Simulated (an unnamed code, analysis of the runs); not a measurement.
# Scatterers in a linear Cu chain, part 5 of 6

Which defect blocks the current most, and in which spin?

unnamed code; DFT RPBE, plane waves, PAW; relaxation of a chain's period (the session's first sound run).

So far, conductance of the junction (G₀): step 5 (the open system, 13 atoms, spin collinear, defect one Cu replaced by Y) 0.642; step 8 (transmission between the leads, 14 atoms, spin collinear, defect N placed at …) 0.735. Also absolute moment (μB): step 4 (relaxation of the scattering region, 13 atoms, defect one …) 1.03; step 5 1.01.

## Step 9: Conductance and thermopower from T(E), 14 atoms

This step: Landauer integrals over the computed T(E), interpolated linearly between its energies (analysis of the runs above).

This step gave:

* conductance at 300 K, interpolated from T(E): 0.7347 G₀
* thermopower at 300 K: -1.612 μV/K
* Lorenz number over L0: 1.020
* spin polarisation of the transmission: -6.914 %

T(E) held rigid; rough near sharp steps of T(E). Table of conductance at 300 K by shift of the leads' level:

```
shift of the leads' level (eV)  conductance at 300 K (G₀)
                         -1.65                     0.0940
                         -1.55                      0.318
                         -1.45                      0.465
                         -1.40                      0.400
                         -1.30                      0.193
                         -1.20                      0.148
                         -1.10                      0.224
                         -1.05                      0.353
                         -0.95                      0.967
                         -0.85                       1.18
                         -0.75                       1.29
                         -0.65                       1.69
                         -0.60                       1.52
                         -0.50                       1.12
                         -0.40                      0.866
                         -0.30                      0.809
                         -0.20                      0.832
                         -0.15                      0.816
                         -0.05                      0.731
                          0.05                      0.747
                          0.15                      0.771
                          0.20                      0.782
                          0.30                      0.801
                          0.40                      0.816
                          0.50                      0.823
                          0.60                      0.821
                          0.65                      0.816
                          0.75                      0.796
                          0.85                      0.764
                          0.95                      0.717
                          1.05                      0.658
                          1.10                      0.624
                          1.20                      0.553
                          1.30                      0.480
                          1.40                      0.410
                          1.45                      0.378
                          1.55                      0.321
                          1.65                      0.276
```

T(E) held rigid; rough near sharp steps of T(E). Table of thermopower at 300 K by shift of the leads' level:

```
shift of the leads' level (eV)  thermopower at 300 K (μV/K)
                         -1.65                        -54.7
                         -1.55                        -59.7
                         -1.45                         5.04
                         -1.40                         34.3
                         -1.30                         43.7
                         -1.20                        0.273
                         -1.10                        -63.7
                         -1.05                        -73.1
                         -0.95                        -51.2
                         -0.85                         11.9
                         -0.75                        -35.3
                         -0.65                         6.79
                         -0.60                         18.1
                         -0.50                         22.8
                         -0.40                         15.7
                         -0.30                        -2.24
                         -0.20                        0.813
                         -0.15                         5.84
                         -0.05                         2.63
                          0.05                        -2.34
                          0.15                        -2.16
                          0.20                        -1.99
                          0.30                        -1.57
                          0.40                       -0.986
                          0.50                       -0.248
                          0.60                        0.658
                          0.65                         1.18
                          0.75                         2.39
                          0.85                         3.82
                          0.95                         5.44
                          1.05                         7.18
                          1.10                         8.05
                          1.20                         9.67
                          1.30                         11.0
                          1.40                         11.8
                          1.45                         11.9
                          1.55                         11.7
                          1.65                         10.8
```

The two levels move by half the bias each and T(E) is held rigid. Current from the zero-bias T(E) against bias:

```
bias (V)  current from the zero-bias T(E) (μA)
   0.000                                     0
   0.100                                  5.70
   0.200                                  11.5
   0.300                                  17.5
   0.400                                  23.7
   0.500                                  30.0
   0.600                                  36.3
   0.700                                  42.5
   0.800                                  48.9
   0.900                                  55.6
   1.000                                  62.8
   1.100                                  70.7
   1.200                                  79.3
   1.300                                  88.8
   1.400                                  98.5
   1.500                                   107
   1.600                                   115
   1.700                                   122
   1.800                                   130
   1.900                                   137
   2.000                                   143
```

The thermopower is -1.61 μV/K. The Lorenz ratio is 1.02, where the Wiedemann-Franz law gives 1. Moving the level by up to 0.1 eV either way gives -2.3 to 8.7 μV/K.

## Step 10: Transmission between the leads, 13 atoms, spin none, defect one atom moved sideways, not relaxed

This step: DFT RPBE, plane waves, PAW; transmission of a junction in a chain (unnamed code).

System of this step: linear Cu chain, one atom moved sideways, not relaxed. The cell holds 13 atoms: 13 Cu. Cell: a = 7.500 Å, b = 7.500 Å, c = 30.475 Å, α = 90.0°, β = 90.0°, γ = 90.0°. Regions: held atoms, 8 atoms (8 Cu); free atoms, 5 atoms (5 Cu). Vacuum lies along a and b. The structure's axis is c.

The transmission is computed for this geometry, without spin, unlike the transmission run before.

input.yaml

```yaml
crystal:
  lattice:
    - [7.5, 0.0, 0.0]
    - [0.0, 7.5, 0.0]
    - [0.0, 0.0, 30.4751046678]
  atoms:
    - { symbol: Cu, position: [0.5, 0.5, 0.0] }
    - { symbol: Cu, position: [0.5, 0.5, 0.076923077] }
    - { symbol: Cu, position: [0.5, 0.5, 0.153846154] }
    - { symbol: Cu, position: [0.5, 0.5, 0.230769231] }
    - { symbol: Cu, position: [0.5, 0.5, 0.307692308] }
    - { symbol: Cu, position: [0.5, 0.5, 0.384615385] }
    - { symbol: Cu, position: [0.553333333, 0.5, 0.461538462] }
    - { symbol: Cu, position: [0.5, 0.5, 0.538461538] }
    - { symbol: Cu, position: [0.5, 0.5, 0.615384615] }
    - { symbol: Cu, position: [0.5, 0.5, 0.692307692] }
    - { symbol: Cu, position: [0.5, 0.5, 0.769230769] }
    - { symbol: Cu, position: [0.5, 0.5, 0.846153846] }
    - { symbol: Cu, position: [0.5, 0.5, 0.923076923] }
kpoints:
  mp_grid: { grid: [1, 1, 4] }
scf:
  occupations: { method: fermi_dirac, width: 0.05 }
hamiltonian:
  xc: rpbe
output:
  transmission:
    e_range: [-2, 2]
    de: 0.035
    kmesh: [1, 1]
    reduced_basis: true
    leads: [[12, 0]]
  dos: { projected: true, e_range: [-4, 3] }
  write_potential: true
  write_density: true
  volumetric_format: npy
```

Run with:

```
dft run input.yaml --threads 4 --pin off --max-ram 8192MiB --backend cpu --events-out ev --progress --plain --runs-dir out
```

Numbers of over 12 decimals in the logs are rounded to 6 here.

Output:

```text
[...]
Crystal: 13 atoms, lattice volume = 1714.225 Å³
Basis set: ecut = 420 eV, 33613 PW (Γ)
Bands: 149, of which v1, the nominal top of the filled ones, is band 124 counted from 1 (123 counted from 0)
Symmetry: 4 space group operations
[...]
k-points: 3 of 4
[...]
SCF iter   1: F=—  HF=-86172.735100 eV  |F-HF|=—  |Δ(HF+E_count)|=         —  Δρ=5.91e-3  dr2=3.85e-1  ethr=1.77e-3  ⟨swp⟩=7.3  Hψ=1835  notcnv=0  defer=13
[...]
SCF iter  14: F=-86172.743284 eV  HF=-86172.743284 eV  |F-HF|=9.76e-8  |Δ(HF+E_count)|=   2.88e-8  Δρ=1.72e-6  dr2=5.01e-8  ethr=4.05e-11  ⟨swp⟩=3.0  Hψ=962  notcnv=0
SCF 1 converged in 14 iterations: F = -86172.743284 eV  dr2 = 5.01e-8
[...]
transmission: 38 of 228 steps passed
transmission: 76 of 228 steps passed
[...]
transmission: 228 of 228 steps passed
[...]
SCF converged after 14 iterations
Free energy (F): -86172.743284 eV
[...]
Internal energy: -86172.560944 eV  (E = F + TS)
E sigma→0 (E₀):  -86172.652114 eV
Entropy (-TS):   -0.182340 eV (-14.026 meV/atom)
Fermi energy:    -3.161735 eV
[...]
--- Band table (eV) ---
  k-point 0: bands = [... 120 lower, -3.3221, -3.3203, -3.2634, -3.2531, -2.6311, -2.6114, -1.2012, -1.1641, ... 21 higher]
  k-point 1: bands = [... 120 lower, -3.3185, -3.2940, -3.2675, -3.2613, -2.8939, -2.3073, -1.5811, -0.7710, ... 21 higher]
  k-point 2: bands = [... 120 lower, -3.2887, -3.2826, -3.2741, -3.1267, -3.1156, -1.9722, -1.9441, -0.3831, ... 21 higher]
--- Transmission ---
  basis      : 497 plane waves across, 38 finite elements along
  points     : 1, standing for a mesh of 1 x 1
[...]
filled         : 47.9 meV over the level at which it is neutral
    channels       : 1.000000e0 a spin
[...]
junction   : crystal 0 to crystal 0, -0.47 to 27.66 Å
    transmission   : 9.980263e-1 a spin
    error estimate : 5.732868e-5 a spin from the reduction of the transverse basis, at the most 8.141404e-3 at -0.775000 eV
    conductance    : 1.4283e14 S/m² at 300 K (1.4373e14 on every other energy)
[...]
resistance     : 1.7587e-4 Ω µm² beyond half of each lead's own
```

Run time: 95 s. Hardware: 4 threads of Intel Xeon Platinum 8259CL at 2.50GHz (Skylake/Cascade Lake), shared host; peak memory 3 GiB.

This step gave:

```yaml
energy_at_zero_smearing: -86172.6521 eV
transmission_at_the_energy_nearest_the_fermi_level_one_spin: 0.9980
step_of_the_lead_s_hamiltonian: 0.4 meV
conductance_of_the_junction: 1.037 G₀
```

Table of transmission, one spin by energy, zero at the Fermi level:

```
energy (eV)  transmission, one spin
     -2.000                   0.993
     -1.895                   0.995
     -1.790                   0.995
     -1.685                   0.996
     -1.615                   0.996
     -1.510                    1.82
     -1.405                    2.46
     -1.300                    2.81
     -1.195                    2.94
     -1.090                    2.97
     -0.985                    3.05
     -0.915                    3.74
     -0.810                    3.95
     -0.705                    5.92
     -0.635                    5.95
     -0.600                    5.80
     -0.495                    5.33
     -0.390                    3.79
     -0.285                    3.84
     -0.215                    3.83
     -0.110                    2.19
     -0.005                   0.998
      0.100                   0.998
      0.205                   0.998
      0.310                   0.998
      0.415                   0.997
      0.485                   0.997
      0.590                   0.997
      0.695                   0.997
      0.800                   0.997
      0.905                   0.997
      1.010                   0.997
      1.115                   0.996
      1.185                   0.996
      1.290                   0.996
      1.395                   0.996
      1.500                   0.996
      1.605                   0.996
      1.710                   0.996
      1.815                   0.995
      1.885                   0.995
```

Open channels of the lead, one spin against energy, zero at the Fermi level:

```
energy (eV)  open channels of the lead, one spin
     -2.000                                    1
     -1.895                                    1
     -1.790                                    1
     -1.685                                    1
     -1.615                                    1
     -1.510                                    3
     -1.405                                    3
     -1.300                                    3
     -1.195                                    3
     -1.090                                    3
     -0.985                                    4
     -0.915                                    4
     -0.810                                    4
     -0.705                                    6
     -0.600                                    6
     -0.495                                    6
     -0.390                                    4
     -0.285                                    4
     -0.215                                    4
     -0.110                                    3
     -0.005                                    1
      0.100                                    1
      0.205                                    1
      0.310                                    1
      0.415                                    1
      0.485                                    1
      0.590                                    1
      0.695                                    1
      0.800                                    1
      0.905                                    1
      1.010                                    1
      1.115                                    1
      1.185                                    1
      1.290                                    1
      1.395                                    1
      1.500                                    1
      1.605                                    1
      1.710                                    1
      1.815                                    1
      1.885                                    1
```

Projected DOS an atom over height of the atomic layer and energy from the Fermi level. Layers: Cu Cu Cu Cu Cu Cu Cu Cu Cu Cu Cu Cu Cu (hydrogen named only where alone); broadened by a Gaussian of 0.15 eV, since few k-points sample the long cell.

Values in states/eV, 22 rows by 13 columns, each cell a mean:
```
 0.1  0.2  0.2  0.1  0.2  0.2  0.1  0.2  0.2  0.1  0.2  0.2  0.1
 0.2  0.2  0.2  0.2  0.2  0.2  0.2  0.2  0.2  0.2  0.2  0.2  0.2
 0.3  0.2  0.2  0.2  0.2  0.2  0.3  0.2  0.2  0.2  0.2  0.2  0.3
 0.2  0.2  0.3  0.2  0.2  0.2  0.2  0.2  0.2  0.2  0.3  0.2  0.2
 0.3  0.3  0.3  0.3  0.3  0.3  0.3  0.3  0.3  0.3  0.3  0.3  0.3
 1.1  1.1  1.1  1.1  1.1  1.0  1.0  1.0  1.1  1.1  1.1  1.1  1.1
 3.9  3.9  3.9  3.8  4.1  4.1  3.7  4.1  4.1  3.8  3.9  3.9  3.9
 7.7  7.7  7.8  7.4  7.9  8.4  7.7  8.4  7.9  7.4  7.8  7.7  7.7
11.0 11.1 11.1 11.0 10.8 11.1 11.3 11.1 10.8 11.0 11.1 11.1 11.0
 7.6  7.6  7.4  7.8  7.4  7.0  7.8  7.0  7.4  7.8  7.4  7.6  7.6
 3.5  3.5  3.5  3.5  3.3  3.6  4.1  3.6  3.3  3.5  3.5  3.5  3.5
 3.4  3.4  3.3  3.4  3.6  3.5  3.5  3.5  3.6  3.4  3.3  3.4  3.4
 2.6  2.6  2.5  2.7  2.5  2.0  1.8  2.0  2.5  2.7  2.5  2.6  2.6
 0.7  0.7  0.6  0.7  0.6  0.6  0.7  0.6  0.6  0.7  0.6  0.7  0.7
 0.4  0.3  0.4  0.4  0.3  0.5  0.5  0.5  0.3  0.4  0.4  0.3  0.4
 0.4  0.5  0.5  0.4  0.4  0.5  0.6  0.5  0.4  0.4  0.5  0.5  0.4
 0.5  0.6  0.5  0.5  0.6  0.7  0.6  0.7  0.6  0.5  0.5  0.6  0.5
 0.8  0.8  0.8  0.9  1.0  0.8  0.7  0.8  1.0  0.9  0.8  0.8  0.8
 0.7  0.7  0.7  0.7  0.6  0.5  0.4  0.5  0.6  0.7  0.7  0.7  0.7
 0.1  0.1  0.1  0.1  0.1  0.1  0.0  0.1  0.1  0.1  0.1  0.1  0.1
 0.0  0.0  0.0  0.0  0.0  0.0  0.0  0.0  0.0  0.0  0.0  0.0  0.0
 0.0  0.0  0.0  0.0  0.0  0.0  0.0  0.0  0.0  0.0  0.0  0.0  0.0
```
Columns: height of the atomic layer (Å) from 1.2e-9 to 28.1; rows upwards: energy from the Fermi level (eV) from -3.98 to 1.47.

The conductance is 1.04 G₀, with 1 channel a spin open in the lead. The lead's Hamiltonian steps by 0.4 meV, which the program lets pass, though it counts in the error estimate. The largest term of the program's error estimate is 17 %.

## Step 11: Landauer integrals, 13 atoms

This step: Landauer integrals over the computed T(E), interpolated linearly between its energies (analysis of the runs above).

This step gave:

| Item | Value |
| --- | --- |
| conductance at 300 K, interpolated from T(E) | 1.036 G₀ |
| thermopower at 300 K | 14.71 μV/K |
| Lorenz number over L0 | 1.216 |

T(E) held rigid; rough near sharp steps of T(E). The conductance at 300 K by shift of the leads' level:

```
shift of the leads' level (eV)  conductance at 300 K (G₀)
                         -1.65                       1.03
                         -1.55                       1.46
                         -1.40                       2.45
                         -1.30                       2.78
                         -1.20                       2.92
                         -1.10                       2.97
                         -0.95                       3.45
                         -0.85                       3.98
                         -0.75                       5.22
                         -0.65                       5.85
                         -0.50                       4.79
                         -0.40                       3.78
                         -0.30                       3.82
                         -0.15                       2.69
                         -0.05                       1.22
                          0.05                       1.00
                          0.15                      0.998
                          0.30                      0.998
                          0.40                      0.998
                          0.50                      0.997
                          0.65                      0.997
                          0.75                      0.997
                          0.85                      0.997
                          0.95                      0.997
                          1.10                      0.996
                          1.20                      0.996
                          1.30                      0.996
                          1.40                      0.996
                          1.55                      0.996
                          1.65                      0.996
```

T(E) held rigid; rough near sharp steps of T(E). Thermopower at 300 K against shift of the leads' level:

shift of the leads' level (eV), thermopower at 300 K (μV/K) and a bar from the least value:
```
    -1.65      -10.0 ##########
    -1.55      -36.2 
    -1.40      -13.6 ########
    -1.30       -5.8 ###########
    -1.20       -2.0 ############
    -1.10       -1.4 #############
    -0.95      -13.3 ########
    -0.85      -12.5 #########
    -0.75      -18.2 #######
    -0.65        0.2 #############
    -0.50       23.0 ######################
    -0.40        2.4 ##############
    -0.30        0.9 ##############
    -0.15       46.2 ##############################
    -0.05       45.5 ##############################
     0.05        3.2 ##############
     0.15        0.1 #############
     0.30        0.0 #############
     0.40        0.0 #############
     0.50        0.0 #############
     0.65        0.0 #############
     0.75        0.0 #############
     0.85        0.0 #############
     0.95        0.0 #############
     1.10        0.0 #############
     1.20        0.0 #############
     1.30        0.0 #############
     1.40        0.0 #############
     1.55        0.0 #############
     1.65        0.0 #############
```

The two levels move by half the bias each and T(E) is held rigid. Current from the zero-bias T(E) against bias:

```
bias (V)  current from the zero-bias T(E) (μA)
   0.000                                     0
   0.100                                  8.21
   0.200                                  17.8
   0.300                                  30.4
   0.400                                  46.4
   0.500                                  64.4
   0.600                                  83.0
   0.700                                   102
   0.800                                   120
   0.900                                   139
   1.000                                   160
   1.100                                   183
   1.200                                   209
   1.300                                   235
   1.400                                   262
   1.500                                   287
   1.600                                   309
   1.700                                   329
   1.800                                   348
   1.900                                   366
   2.000                                   383
```

The thermopower is 14.7 μV/K. The Lorenz ratio is 1.22, where the Wiedemann-Franz law gives 1. Moving the level by up to 0.1 eV either way gives 0.58 to 60 μV/K.

(Part 5 of 6 ends here.)

[Logs are printed without paths, hosts, clocks, repeated set-up lines and the standing remarks that a program may print on its own settings, such as how far it seeks lower states.]

[Hosts, paths, dates, database ids (printed as entryN), source tags and the programs' standing remarks are cut or masked in the printed files.]
